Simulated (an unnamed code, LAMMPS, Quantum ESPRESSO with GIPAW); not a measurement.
# Ge9Li4O20: from melt to NMR spectrum, part 2 of 3

LAMMPS, the unnamed code and Quantum ESPRESSO with GIPAW; PBE.

So far: Melt and quench; DFT relaxation.

### Step 3. Field gradients

Nuclei with spin above ½ feel the field gradient, which sets the width and offset of their lines. It is a ground-state property, so one SCF run gives it.

This step: DFT, PBE, plane waves, PAW, scalar-relativistic, field gradients; PAW set soft_1, on the relaxed atoms.

input.yaml reads:

```yaml
crystal:
  lattice:
    - [7.84408765, -0.04633127, -0.15374902]
    - [-0.04633127, 7.47854625, -0.22260045]
    - [-0.15374902, -0.22260045, 7.65374321]
  atoms:
    - { symbol: Ge, position: [0.548995, 0.62420575, 0.26980441] }
    - { symbol: Ge, position: [0.64269883, 0.88324223, 0.98036045] }
[... 25 atom lines left out ...]
    - { symbol: O, position: [0.29279448, 0.91766407, 0.52262304] }
    - { symbol: O, position: [0.80676486, 0.45386685, 0.6599185] }
    - { symbol: O, position: [0.40726249, 0.33385131, 0.95164681] }
    - { symbol: O, position: [0.97017108, 0.14819319, 0.44066934] }
    - { symbol: O, position: [0.18154842, 0.45708494, 0.68210002] }
    - { symbol: O, position: [0.14844545, 0.74767916, 0.96319914] }
  symmetry: { detect: false }
kpoints:
  mp_grid: { grid: [2, 2, 2] }
scf:
  occupations: { method: fixed }
hamiltonian:
  xc: pbe
  pseudopotentials: { kind: paw, frozen_core: stored, paw: { folder: soft_1 } }
output:
  forces: true
  stress: true
  efg: { quadrupole_moments_barn: { Ge: -0.196, Li: -0.0401, O: -0.02558 } }
  write_density: true
  write_potential: true
  elf: true
  volumetric_format: npy
```

The run is started by

```
dft run input.yaml --threads 8 --pin off --max-ram 14336MiB --backend cpu --events-out ev --progress --plain --runs-dir out
```

Log:

```text
[... set-up, SCF cycles and energies left out ...]
--- PAW observables at the nuclei: V_zz in 10²¹ V/m², potentials from the cell's mean, atoms counted from 1 ---
  atom   1  Ge V_zz =    +4.685208   η = 0.5250   by run symmetry: not_imposed   C_q = -22.2044 MHz
            electrostatic potential = -4316.622624 V   contact ρ = none
  atom   2  Ge V_zz =    +4.286062   η = 0.5189   by run symmetry: not_imposed   C_q = -20.3128 MHz
            electrostatic potential = -4316.797434 V   contact ρ = none
  atom   3  Ge V_zz =    -8.339724   η = 0.2640   by run symmetry: not_imposed   C_q = +39.5241 MHz
            electrostatic potential = -4317.560848 V   contact ρ = none
  atom   4  Ge V_zz =    -4.560687   η = 0.9386   by run symmetry: not_imposed   C_q = +21.6143 MHz
            electrostatic potential = -4317.032256 V   contact ρ = none
  atom   5  Ge V_zz =    -8.557298   η = 0.7450   by run symmetry: not_imposed   C_q = +40.5553 MHz
            electrostatic potential = -4317.332496 V   contact ρ = none
  atom   6  Ge V_zz =    +6.734491   η = 0.5347   by run symmetry: not_imposed   C_q = -31.9165 MHz
            electrostatic potential = -4316.943328 V   contact ρ = none
  atom   7  Ge V_zz =    -9.800400   η = 0.4668   by run symmetry: not_imposed   C_q = +46.4466 MHz
            electrostatic potential = -4317.267763 V   contact ρ = none
  atom   8  Ge V_zz =    +6.582562   η = 0.5228   by run symmetry: not_imposed   C_q = -31.1965 MHz
            electrostatic potential = -4316.807123 V   contact ρ = none
  atom   9  Ge V_zz =    -2.044648   η = 0.3165   by run symmetry: not_imposed   C_q = +9.6901 MHz
            electrostatic potential = -4316.491581 V   contact ρ = none
  atom  10  Li V_zz =    +0.131109   η = 0.5576   by run symmetry: not_imposed   C_q = -0.1271 MHz
            electrostatic potential = -169.387673 V   contact ρ = none
  atom  11  Li V_zz =    +0.247792   η = 0.9785   by run symmetry: not_imposed   C_q = -0.2403 MHz
            electrostatic potential = -168.824695 V   contact ρ = none
  atom  12  Li V_zz =    +0.293674   η = 0.7246   by run symmetry: not_imposed   C_q = -0.2847 MHz
            electrostatic potential = -167.999492 V   contact ρ = none
  atom  13  Li V_zz =    -0.136976   η = 0.4738   by run symmetry: not_imposed   C_q = +0.1328 MHz
            electrostatic potential = -168.291260 V   contact ρ = none
  atom  14  O  V_zz =   +15.640051   η = 0.2175   by run symmetry: not_imposed   C_q = -9.6737 MHz
            electrostatic potential = -619.542708 V   contact ρ = none
  atom  15  O  V_zz =   +13.529514   η = 0.3627   by run symmetry: not_imposed   C_q = -8.3683 MHz
            electrostatic potential = -620.072282 V   contact ρ = none
  atom  16  O  V_zz =   +12.013149   η = 0.9218   by run symmetry: not_imposed   C_q = -7.4304 MHz
            electrostatic potential = -618.917055 V   contact ρ = none
  atom  17  O  V_zz =   +12.702105   η = 0.6952   by run symmetry: not_imposed   C_q = -7.8565 MHz
            electrostatic potential = -619.585194 V   contact ρ = none
  atom  18  O  V_zz =   +12.883480   η = 0.6636   by run symmetry: not_imposed   C_q = -7.9687 MHz
            electrostatic potential = -619.364899 V   contact ρ = none
  atom  19  O  V_zz =   +13.424643   η = 0.5172   by run symmetry: not_imposed   C_q = -8.3034 MHz
            electrostatic potential = -619.091562 V   contact ρ = none
  atom  20  O  V_zz =   +13.820916   η = 0.3557   by run symmetry: not_imposed   C_q = -8.5485 MHz
            electrostatic potential = -619.176876 V   contact ρ = none
  atom  21  O  V_zz =   +13.233494   η = 0.5973   by run symmetry: not_imposed   C_q = -8.1852 MHz
            electrostatic potential = -619.128093 V   contact ρ = none
  atom  22  O  V_zz =   +11.257937   η = 0.1330   by run symmetry: not_imposed   C_q = -6.9633 MHz
            electrostatic potential = -620.792490 V   contact ρ = none
  atom  23  O  V_zz =   +12.155260   η = 0.7991   by run symmetry: not_imposed   C_q = -7.5183 MHz
            electrostatic potential = -619.196826 V   contact ρ = none
  atom  24  O  V_zz =   +12.592626   η = 0.6156   by run symmetry: not_imposed   C_q = -7.7888 MHz
            electrostatic potential = -619.445470 V   contact ρ = none
  atom  25  O  V_zz =   +15.700376   η = 0.0905   by run symmetry: not_imposed   C_q = -9.7110 MHz
            electrostatic potential = -619.678710 V   contact ρ = none
  atom  26  O  V_zz =   +11.232518   η = 0.8393   by run symmetry: not_imposed   C_q = -6.9476 MHz
            electrostatic potential = -620.011281 V   contact ρ = none
  atom  27  O  V_zz =   +11.961163   η = 0.8044   by run symmetry: not_imposed   C_q = -7.3982 MHz
            electrostatic potential = -619.513162 V   contact ρ = none
  atom  28  O  V_zz =   +14.125701   η = 0.4306   by run symmetry: not_imposed   C_q = -8.7371 MHz
            electrostatic potential = -619.537172 V   contact ρ = none
  atom  29  O  V_zz =   +11.818229   η = 0.1763   by run symmetry: not_imposed   C_q = -7.3098 MHz
            electrostatic potential = -621.241785 V   contact ρ = none
  atom  30  O  V_zz =   -11.538333   η = 0.9778   by run symmetry: not_imposed   C_q = +7.1367 MHz
            electrostatic potential = -618.986307 V   contact ρ = none
  atom  31  O  V_zz =   +11.805325   η = 0.2039   by run symmetry: not_imposed   C_q = -7.3018 MHz
            electrostatic potential = -620.837231 V   contact ρ = none
  atom  32  O  V_zz =   +13.229375   η = 0.7764   by run symmetry: not_imposed   C_q = -8.1827 MHz
            electrostatic potential = -619.586178 V   contact ρ = none
  atom  33  O  V_zz =   +13.337121   η = 0.5938   by run symmetry: not_imposed   C_q = -8.2493 MHz
            electrostatic potential = -620.107690 V   contact ρ = none
--- Band table (eV; the first three rows and the last of 8) ---
[...]
```

Wall time 9.1 s (8 threads of Arm Neoverse V2, shared host); peak memory 2.6 GiB.

The largest coupling is 46.4 MHz, on Ge7 (Ge[4]).

### Step 4. Ground state in pw.x

gipaw.x reads the ground state of pw.x, so the SCF is repeated there with files that carry the core reconstruction and a tight threshold.

A patched development version of Quantum ESPRESSO. The PAW files were made with ld1.x from the pslibrary 1.0.0 recipes, with GIPAW reconstruction switched on.

scf.in reads:

```
&control
  calculation = 'scf'
  prefix = 'x'
  outdir = './tmp/'
  pseudo_dir = './'
/
&system
  ibrav = 0
  nat = 33
  ntyp = 3
  ecutwfc = 50
  ecutrho = 330
  nbnd = 129
  nosym = .true.
/
&electrons
  conv_thr = 1.0d-09
  mixing_beta = 0.7
  electron_maxstep = 100
/
ATOMIC_SPECIES
  Ge 72.630 Ge.pbe-dn-kjpaw_psl.1.0.0-gipaw.UPF
  Li 6.940 Li.pbe-sl-kjpaw_psl.1.0.0-gipaw.UPF
  O 15.999 O.pbe-n-kjpaw_psl.1.0.0-gipaw.UPF
CELL_PARAMETERS angstrom
  7.84408765 -0.04633127 -0.15374902
  -0.04633127 7.47854625 -0.22260045
  -0.15374902 -0.22260045 7.65374321
ATOMIC_POSITIONS crystal
  Ge 0.54899500 0.62420575 0.26980441
  Ge 0.64269883 0.88324223 0.98036045
  Ge 0.98764177 0.55498705 0.59255505
  Ge 0.03120342 0.90616773 0.85226611
  Ge 0.50972803 0.93066378 0.59212440
  Ge 0.11314587 0.64681202 0.17582736
  Ge 0.15199021 0.03174920 0.38672840
  Ge 0.18183492 0.33891613 0.87454592
  Ge 0.44984841 0.23808904 0.15870750
  Li 0.76331553 0.26499397 0.48867208
  Li 1.01002565 0.30571055 0.25209427
  Li 0.61809118 0.35101682 0.75939265
  Li 0.85205269 0.90195848 0.43795777
  O 0.14875648 0.10586555 0.82947012
  O -0.00070259 0.53541071 0.35796272
  O 0.59550396 0.38829157 0.28457589
  O 0.05779335 0.42793969 0.04778739
  O 0.83774262 0.98876574 0.94018349
  O 0.55520445 0.03126897 0.14340218
  O 0.25525059 0.19396184 0.25746263
  O 0.62586132 0.77508130 0.44521937
  O 0.60479951 0.13682525 0.60460480
  O 0.66854826 0.68029003 0.08740823
  O 0.51039173 0.82441862 0.79519642
  O 0.32814831 0.61902626 0.25428843
  O 0.03352929 0.85993151 0.26111145
  O -0.02260057 0.79770972 0.64187366
  O 0.29279448 0.91766407 0.52262304
  O 0.80676486 0.45386685 0.65991850
  O 0.40726249 0.33385131 0.95164681
  O 0.97017108 0.14819319 0.44066934
  O 0.18154842 0.45708494 0.68210002
  O 0.14844545 0.74767916 0.96319914
K_POINTS automatic
  2 2 2 1 1 1
```

The run is started by

```
mpirun -np 8 pw.x -nk 2 -in scf.in > scf.out
```

Log:

```text
bravais-lattice index     =            0
     lattice parameter (alat)  =      14.8263  a.u.
     unit-cell volume          =    3025.9644 (a.u.)^3
     number of atoms/cell      =           33
     number of atomic types    =            3
     number of electrons       =       258.00
     number of Kohn-Sham states=          129
     kinetic-energy cutoff     =      50.0000  Ry
     charge density cutoff     =     330.0000  Ry
     scf convergence threshold =      1.0E-09
     mixing beta               =       0.7000
     number of iterations used =            8  plain     mixing
     Exchange-correlation= SLA-PW-PBX-PBC
                           (   1   4   3   4   0   0   0)
[...]
Ge               14.00    72.63000     Ge( 1.00)
     Li                3.00     6.94000     Li( 1.00)
     O                 6.00    15.99900     O ( 1.00)

     No symmetry found
[...]
number of k points=     4
[...]
Dense  grid:   306335 G-vectors     FFT dimensions: (  90,  81,  90)

     Smooth grid:   144561 G-vectors     FFT dimensions: (  72,  64,  72)

     Check: negative core charge=   -0.000004

     Initial potential from superposition of free atoms

     starting charge     257.9746, renormalised to     258.0000
     Starting wfcs are  181 randomized atomic wfcs

     Self-consistent Calculation

     iteration #  1     ecut=    50.00 Ry     beta= 0.70
     Davidson diagonalization with overlap
     ethr =  1.00E-02,  avg # of iterations =  2.0

     total energy              =   -3728.81288870 Ry
     estimated scf accuracy    <       9.64067134 Ry

     iteration #  2     ecut=    50.00 Ry     beta= 0.70
     Davidson diagonalization with overlap
     ethr =  3.74E-03,  avg # of iterations =  6.0

     total energy              =   -3732.66405998 Ry
     estimated scf accuracy    <      10.36347889 Ry

     iteration #  3     ecut=    50.00 Ry     beta= 0.70
     Davidson diagonalization with overlap
     ethr =  3.74E-03,  avg # of iterations =  3.2

     total energy              =   -3732.16466892 Ry
     estimated scf accuracy    <       2.26394088 Ry

     iteration #  4     ecut=    50.00 Ry     beta= 0.70
     Davidson diagonalization with overlap
     ethr =  8.77E-04,  avg # of iterations =  6.0

     total energy              =   -3734.54067630 Ry
     estimated scf accuracy    <       2.51219921 Ry

     iteration #  5     ecut=    50.00 Ry     beta= 0.70
     Davidson diagonalization with overlap
     ethr =  8.77E-04,  avg # of iterations =  1.0

     total energy              =   -3733.85972393 Ry
     estimated scf accuracy    <       1.34508538 Ry

     iteration #  6     ecut=    50.00 Ry     beta= 0.70
     Davidson diagonalization with overlap
     ethr =  5.21E-04,  avg # of iterations =  5.5

     total energy              =   -3734.32307688 Ry
     estimated scf accuracy    <       0.16606087 Ry

[...]
total energy              =   -3734.39236240 Ry
[...]
iteration # 24     ecut=    50.00 Ry     beta= 0.70
     Davidson diagonalization with overlap
     ethr =  1.68E-12,  avg # of iterations =  6.0

     total energy              =   -3734.39236238 Ry
     estimated scf accuracy    <       0.00000005 Ry

     iteration # 25     ecut=    50.00 Ry     beta= 0.70
     Davidson diagonalization with overlap
     ethr =  1.68E-12,  avg # of iterations =  8.5

     total energy              =   -3734.39236239 Ry
     estimated scf accuracy    <          4.2E-09 Ry

     iteration # 26     ecut=    50.00 Ry     beta= 0.70
     Davidson diagonalization with overlap
     ethr =  1.61E-12,  avg # of iterations =  5.2

     End of self-consistent calculation
     [one-electron energies left out]

!    total energy              =   -3734.39236239 Ry
     total all-electron energy =    -40853.440117 Ry
     estimated scf accuracy    <          4.3E-10 Ry

     The total energy is the sum of the following terms:
     one-electron contribution =   -1988.53012091 Ry
     hartree contribution      =    1147.95733815 Ry
     xc contribution           =    -518.40855636 Ry
     ewald contribution        =   -1132.97576432 Ry
     one-center paw contrib.   =   -1242.43525895 Ry

     convergence has been achieved in  26 iterations
[...]
JOB DONE.
```

### Step 5. GIPAW: job nmr

Linear response to a magnetic field of long wavelength gives the induced current, and from it the shielding tensor of every atom at once.

nmr.in reads:

```
&inputgipaw
  job = 'nmr'
  prefix = 'x'
  tmp_dir = './tmp/'
  restart_mode = 'from_scratch'
  verbosity = 'low'
  q_gipaw = 0.01
  spline_ps = .true.
  conv_threshold = 1.0d-12
  use_nmr_macroscopic_shape = .false.
  pawproj(1) = .true.
  pawproj(2) = .true.
  pawproj(3) = .true.
/
```

The run is started by

```
mpirun -np 8 gipaw.x -in nmr.in > nmr.out
```

Log:

```text
[banner, memory and clock lines left out]
[a note of our patched build left out]

     Parallelizing q-star over 1 images

     IMPORTANT: XC functional enforced from input :
     Exchange-correlation= PBE
                           (   1   4   3   4   0   0   0)
     Any further DFT definition will be discarded
     Please, verify this is what you really want

     Check: negative core charge=   -0.000004
[...]
alpha_pv=     86.6752 eV

     spline_ps is .false., expect some extrapolation errors

     q-space interpolation up to    60.00 Rydberg

     GIPAW job: nmr
     NMR macroscopic correction: no
[...]
Computing the magnetic susceptibility     isolve=0    ethr=  0.1000E-11
     Starting from scratch
     k-point #    1 of     4      pool #  1
[...]
End of magnetic susceptibility calculation

     f-sum rule (1st term):
          -174.6076         -0.0210          0.0204
            -0.0221       -174.5667         -0.0004
             0.0192         -0.0028       -174.5518

     f-sum rule (2nd term):
            -3.1905          0.0200         -0.0248
             0.0190         -3.1730         -0.0083
            -0.0249         -0.0084         -3.2032

     f-sum rule (should be  -177.8151):
          -177.7981         -0.0010         -0.0044
            -0.0031       -177.7397         -0.0087
            -0.0057         -0.0112       -177.7550

[... susceptibilities left out ...]
     Contributions to the NMR chemical shifts: -------------------------------

     Macroscopic shape contribution in ppm:                    0.00
             0.0000          0.0000          0.0000
             0.0000          0.0000          0.0000
             0.0000          0.0000          0.0000

     Core contribution in ppm:

     Atom  1  Ge  pos: (  0.539907  0.584096  0.234734)  core sigma:        2451.73
     Atom  2  Ge  pos: (  0.618137  0.810296  0.918717)  core sigma:        2451.73
     Atom  3  Ge  pos: (  0.972546  0.506369  0.542954)  core sigma:        2451.73
     Atom  4  Ge  pos: (  0.009144  0.839394  0.805089)  core sigma:        2451.73
     Atom  5  Ge  pos: (  0.492522  0.867298  0.541241)  core sigma:        2451.73
[...]
Atom  9  Ge  pos: (  0.445238  0.219787  0.139253)  core sigma:        2451.73
     Atom 10  Li  pos: (  0.752015  0.234220  0.454237)  core sigma:           0.00
     Atom 11  Li  pos: (  1.003069  0.278286  0.217459)  core sigma:           0.00
     Atom 12  Li  pos: (  0.601007  0.309393  0.718738)  core sigma:           0.00
     Atom 13  Li  pos: (  0.837965  0.842289  0.384953)  core sigma:           0.00
     Atom 14  O   pos: (  0.131845  0.076499  0.803254)  core sigma:         271.07
     Atom 15  O   pos: ( -0.010879  0.500201  0.334026)  core sigma:         271.07
     Atom 16  O   pos: (  0.587510  0.358529  0.254926)  core sigma:         271.07
     Atom 17  O   pos: (  0.054318  0.406215  0.033344)  core sigma:         271.07
     Atom 18  O   pos: (  0.813304  0.910869  0.872707)  core sigma:         271.07
[...]
Atom 33  O   pos: (  0.125124  0.684483  0.915507)  core sigma:         271.07

     Bare contribution in ppm:

     Atom  1  Ge  pos: (  0.539907  0.584096  0.234734)  bare sigma:          26.65
[...]
Atom  2  Ge  pos: (  0.618137  0.810296  0.918717)  bare sigma:          26.55
[...]
Atom  3  Ge  pos: (  0.972546  0.506369  0.542954)  bare sigma:          27.00
[...]
Atom  4  Ge  pos: (  0.009144  0.839394  0.805089)  bare sigma:          26.45
[...]
Atom  5  Ge  pos: (  0.492522  0.867298  0.541241)  bare sigma:          27.07
[...]
Atom  9  Ge  pos: (  0.445238  0.219787  0.139253)  bare sigma:          26.51
[...]
Atom 10  Li  pos: (  0.752015  0.234220  0.454237)  bare sigma:          11.09
[...]
Atom  9  Ge  pos: (  0.445238  0.219787  0.139253)  Total sigma:        1347.58
[...]
Ge      9    anisotropy:    -19.51    eta:    0.8579
[...]
Atom 10  Li  pos: (  0.752015  0.234220  0.454237)  Total sigma:          78.65
[...]
Li     10    anisotropy:     -7.06    eta:    0.8806
[...]
Atom 11  Li  pos: (  1.003069  0.278286  0.217459)  Total sigma:          78.95
[...]
Li     11    anisotropy:     11.34    eta:    0.8151
[...]
Atom 12  Li  pos: (  0.601007  0.309393  0.718738)  Total sigma:          80.39
[...]
Li     12    anisotropy:    -13.47    eta:    0.6286
[...]
Atom 13  Li  pos: (  0.837965  0.842289  0.384953)  Total sigma:          79.83
[...]
Li     13    anisotropy:      9.98    eta:    0.4648
[...]
Atom 14  O   pos: (  0.131845  0.076499  0.803254)  Total sigma:         171.62
[...]
O      14    anisotropy:     62.29    eta:    0.6838
[...]
Atom 15  O   pos: ( -0.010879  0.500201  0.334026)  Total sigma:         119.17
[...]
O      15    anisotropy:   -102.98    eta:    0.7990
[...]
Atom 16  O   pos: (  0.587510  0.358529  0.254926)  Total sigma:         136.33
[...]
O      16    anisotropy:    -84.46    eta:    0.4416
[...]
Atom 17  O   pos: (  0.054318  0.406215  0.033344)  Total sigma:         103.14
[...]
O      17    anisotropy:   -100.89    eta:    0.7132
[...]
Atom 18  O   pos: (  0.813304  0.910869  0.872707)  Total sigma:         149.20
[...]
O      18    anisotropy:     75.08    eta:    0.5249
[...]
Atom 19  O   pos: (  0.552093  0.022458  0.128126)  Total sigma:         161.47
[...]
O      19    anisotropy:     71.98    eta:    0.4411
[...]
Atom 20  O   pos: (  0.249006  0.176072  0.240657)  Total sigma:         154.40
[...]
O      20    anisotropy:     81.12    eta:    0.6073
[...]
Atom 21  O   pos: (  0.612428  0.722479  0.400069)  Total sigma:         152.12
[...]
O      21    anisotropy:     78.38    eta:    0.4137
[...]
Atom 22  O   pos: (  0.592017  0.109696  0.574076)  Total sigma:         165.61
[...]
O      22    anisotropy:     99.53    eta:    0.0971
[...]
Atom 23  O   pos: (  0.662678  0.642024  0.052867)  Total sigma:         152.80
[...]
O      23    anisotropy:     57.47    eta:    0.8986
[...]
Atom 24  O   pos: (  0.489833  0.760260  0.742345)  Total sigma:         145.65
[...]
O      24    anisotropy:    -52.97    eta:    0.8514
[...]
Atom 25  O   pos: (  0.319441  0.580903  0.224072)  Total sigma:         158.07
[...]
O      25    anisotropy:     91.09    eta:    0.4764
[...]
Atom 26  O   pos: (  0.023327  0.812080  0.229667)  Total sigma:          75.76
[...]
O      26    anisotropy:   -150.26    eta:    0.8857
[...]
Atom 27  O   pos: ( -0.039885  0.742299  0.603977)  Total sigma:         135.98
[...]
O      27    anisotropy:     52.00    eta:    0.5870
[...]
Atom 28  O   pos: (  0.277072  0.858160  0.478060)  Total sigma:         146.63
[...]
O      28    anisotropy:     48.93    eta:    0.8405
[...]
Atom 29  O   pos: (  0.790984  0.409138  0.615083)  Total sigma:         153.05
[...]
O      29    anisotropy:    118.41    eta:    0.3252
[...]
Atom 30  O   pos: (  0.386557  0.288822  0.910907)  Total sigma:         134.90
[...]
O      30    anisotropy:     60.64    eta:    0.4093
[...]
Atom 31  O   pos: (  0.960457  0.123026  0.406669)  Total sigma:         153.36
[...]
O      31    anisotropy:     94.75    eta:    0.7594
[...]
Atom 32  O   pos: (  0.165444  0.415268  0.648883)  Total sigma:         127.49
[...]
O      32    anisotropy:    -52.38    eta:    0.9350
[...]
Atom 33  O   pos: (  0.125124  0.684483  0.915507)  Total sigma:          71.97
[...]
O      33    anisotropy:   -130.21    eta:    0.3486
[...]
```

This build of gipaw.x prints that it isn't audited and that its numbers are no references by themselves.

The f-sum rule, a check on cutoff and mesh, is missed by at most 0.075 electrons on its diagonal, or 0.002 an atom.

(Continued in part 3 of 3.)

[Banner, clock, file and message-heading lines were taken out of the pw.x and gipaw.x logs.]

[Logs are printed without paths, hosts, clocks, repeated set-up lines and the standing remarks that a program may print on its own settings, such as how far it seeks lower states.]

[Hosts, paths, dates, database ids (printed as entryN), source tags and the programs' standing remarks are cut or masked in the printed files.]

[Where a shifted k mesh is named, it is that of the shielding runs; field gradients and relaxations by the unnamed code can have run on the unshifted mesh.]

[This study's Quantum ESPRESSO runs used a patched development version (8.0dev).]
